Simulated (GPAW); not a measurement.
Records of electronic-structure calculations.

### Work function of 1T-SbSeBr monolayer at several levels

The cell holds 3 atoms: 1 Br, 1 Sb and 1 Se. Its edges and angles: a = 4.074 Å, b = 4.074 Å, c = 19.418 Å, α = 90.0°, β = 90.0°, γ = 120.0°. Vacuum lies along c.

- method: GPAW, PAW setups; slab in vacuum (and 2 further levels or steps)
- program: GPAW 26.7.0
- settings of one run: mode pw, cutoff 400 eV, PBE, k mesh (9, 9), fermi-dirac smearing, smearing width 0.05 eV, nbands 160, dipole on, probe 5.8 Å, vac 8 Å
- cost: 9 runs, 15 min in all on 1 thread of Arm Neoverse V1, shared host (the runs of this entry)
- notes: The levels nearest the Fermi level on the mesh lie 1.19 eV apart, so the slab is gapped there: the smearing puts the Fermi level inside the gap, and from either face the ionisation energy is the work function plus 0.64 eV. Both are Kohn-Sham levels on the mesh, and semilocal gaps are too small, so the affinity tends to come out too large and the ionisation energy too small. Work functions of a gapped slab move with the place of the Fermi level in the gap; over the runs without a planted fault the highest filled level on the mesh lies 5.58 (lcao) to 6.12 eV (vdW-DF2) under the upper vacuum level. The relaxation of atoms and cell ran in a fully periodic cell without the dipole layer, so the atoms of this polar layer felt a small spurious field. The layer’s cell and atoms come from the relaxation; spin-orbit coupling and temperature are left out.
- work function, upper and lower face (Fermi level placed in the gap by the smearing): 5.107 and 5.594 eV
- ionisation energy from the upper face (highest filled level on the mesh): 5.75 eV
- electron affinity from the upper face (lowest empty Kohn-Sham level on the mesh): 4.56 eV
- dipole along the normal: 0.0388 e Å

With plane waves and PBE the ionisation energy from the upper face is 5.75 eV and the Kohn-Sham electron affinity 4.56 eV. The two faces differ by 0.49 eV, the step that the slab's dipole makes (e p/(ε0 A) gives 0.49 eV), so the dipole layer is needed.

[Hosts, paths, dates, database ids (printed as entryN), source tags and the programs' standing remarks are cut or masked in the printed files.]
